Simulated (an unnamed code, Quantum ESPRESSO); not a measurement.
# 1T-ZnCl2, 1 layer: the gap on the mesh at a withheld member of a series

How the rows were computed: Quantum ESPRESSO 7.5, PBE, SG15 norm-conserving. Cell and atoms are relaxed under PBE (GBRV files) and held. Screened hybrids with norm-conserving files, screening 0.106 per bohr, fixed occupations, a 9×9×1 mesh with exchange on 3×3×1 q points. Levels count from the potential in the middle of the vacuum. The series steps the share of short-range exact exchange (0.25 is HSE06, 0 is PBE).

```
share of short-range exact exchange  gap on the mesh (eV)
                                  0                 4.500
                                0.1                 5.056
                               0.15                 5.338
                                0.2                 5.623
                               0.25                 5.910
                                0.3                 6.200
```

One more run was made and is withheld. What is the gap on the mesh at 0.4?

By hand: The rows at 0.25 and 0.3 give a slope of (6.200 − (5.910))/(0.3 − (0.25)) = 5.8, so a straight line gives 6.780 eV. A parabola through these and the row at 0.2 gives 6.789 eV.

**Check.** 6.784 eV. The line misses by −0.004 and the parabola by +0.005 eV. Both misses are under 5 % of the step from the nearer row.

Caveats: Gaps are those of the mesh; no spin-orbit coupling; the q mesh was not tested; the geometry stays that of PBE.

Wall times in the study that this comes from, which may hold more runs than are used here (ZnCl2, 3 atoms), all on 4 MPI ranks of Arm Neoverse V1, shared host:

| program | run | level | k-mesh | cutoff | runs | wall time |
| --- | --- | --- | --- | --- | --- | --- |
| Quantum ESPRESSO's pw.x | SCF | PBE | 9×9×1 | 60 Ry | 1 | 14 s |
| Quantum ESPRESSO's pp.x | post-processing | PBE | – | – | 1 | 0.75 s |
| Quantum ESPRESSO's pw.x | SCF | screened hybrid | 9×9×1 | 60 Ry | 5 | 63 to 95 s each |
| Quantum ESPRESSO's pp.x | post-processing | screened hybrid | – | – | 5 | 0.75 to 0.78 s each |
| Quantum ESPRESSO's pw.x | SCF | HSE06 | 9×9×1 | 60 Ry | 1 | 81 s |
| Quantum ESPRESSO's pp.x | post-processing | HSE06 | – | – | 1 | 0.77 s |

Each time is that of one step. Some steps read the files of earlier runs, which need not all be listed here.

[Logs are printed without paths, hosts, clocks, repeated set-up lines and the standing remarks that a program may print on its own settings, such as how far it seeks lower states.]
